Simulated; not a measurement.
Planning a run of the program on MoSSe/MoSSe/MoSSe (multilayer of trigonal-prismatic sheets). The input:

```yaml
crystal:
  lattice:
    - [3.2134993904, 0.0, 0.0]
    - [-1.6067496952, 2.7829721071, 0.0]
    - [0.0, 0.0, 54.5]
  atoms:
    - { symbol: Mo, position: [0.3333333333, 0.6666666667, 0.3876923485] }
    - { symbol: S, position: [0.6666666667, 0.3333333333, 0.4158205254] }
    - { symbol: Se, position: [0.6666666667, 0.3333333333, 0.3563250647] }
    - { symbol: Mo, position: [0.6666666667, 0.3333333333, 0.5017292267] }
    - { symbol: S, position: [0.3333333333, 0.6666666667, 0.529844527] }
    - { symbol: Se, position: [0.3333333333, 0.6666666667, 0.4703934954] }
    - { symbol: Mo, position: [0.3333333333, 0.6666666667, 0.6155233242] }
    - { symbol: S, position: [0.6666666667, 0.3333333333, 0.6436749353] }
    - { symbol: Se, position: [0.6666666667, 0.3333333333, 0.5841645917] }
  periodic: [true, true, false]
kpoints:
  mp_grid: { grid: [9, 9, 1] }
  band_path:
    path:
      - [0.0, 0.0, 0.0]
      - [0.5, 0.0, 0.0]
      - [0.3333333333, 0.3333333333, 0.0]
      - [0.1666666667, 0.1666666667, 0.0]
    npoints: 1
hamiltonian:
  xc: pbe
  pseudopotentials: { kind: paw_fr, paw: { folder: soft_1 } }
scf:
  occupations: { method: fermi_dirac, width: 0.02 }
  n_extra_bands: 14
magnetization:
  noncollinear: true
  spin_orbit: true
output:
  eigenvalues: true
```

```sh
dft run input.yaml --threads 2 --pin off --max-ram 73728MiB --backend cuda --events-out ev --progress --plain --runs-dir out --devices 1 --max-vram 13GiB
```

Question: Estimate wall time and host memory on 1 × NVIDIA H100 80GB HBM3 (shared by 6 runs) with 2 threads of AMD EPYC 7R13 (Zen 3), shared host.

It took 16 s; on shared hardware allow 8.2 s to 33 s. Peak host memory was 1.2 GiB. The sizes that set the cost: 9663 plane waves a state, 12 irreducible k points and 16 SCF cycles.

[Paths, hosts, dates, memory and timing lines, banners, echoed tables and standing remarks are left out of the program output.]

[Logs are printed without paths, hosts, clocks, repeated set-up lines and the standing remarks that a program may print on its own settings, such as how far it seeks lower states.]

[Runs of the session that timed out or met a known fault of the program may be left out.]

[Cells called generated may have been cut or substituted from an entry of the Crystallography Open Database or the Materials Project.]

[Hosts, paths, dates, database ids (printed as entryN), source tags and the programs' standing remarks are cut or masked in the printed files.]
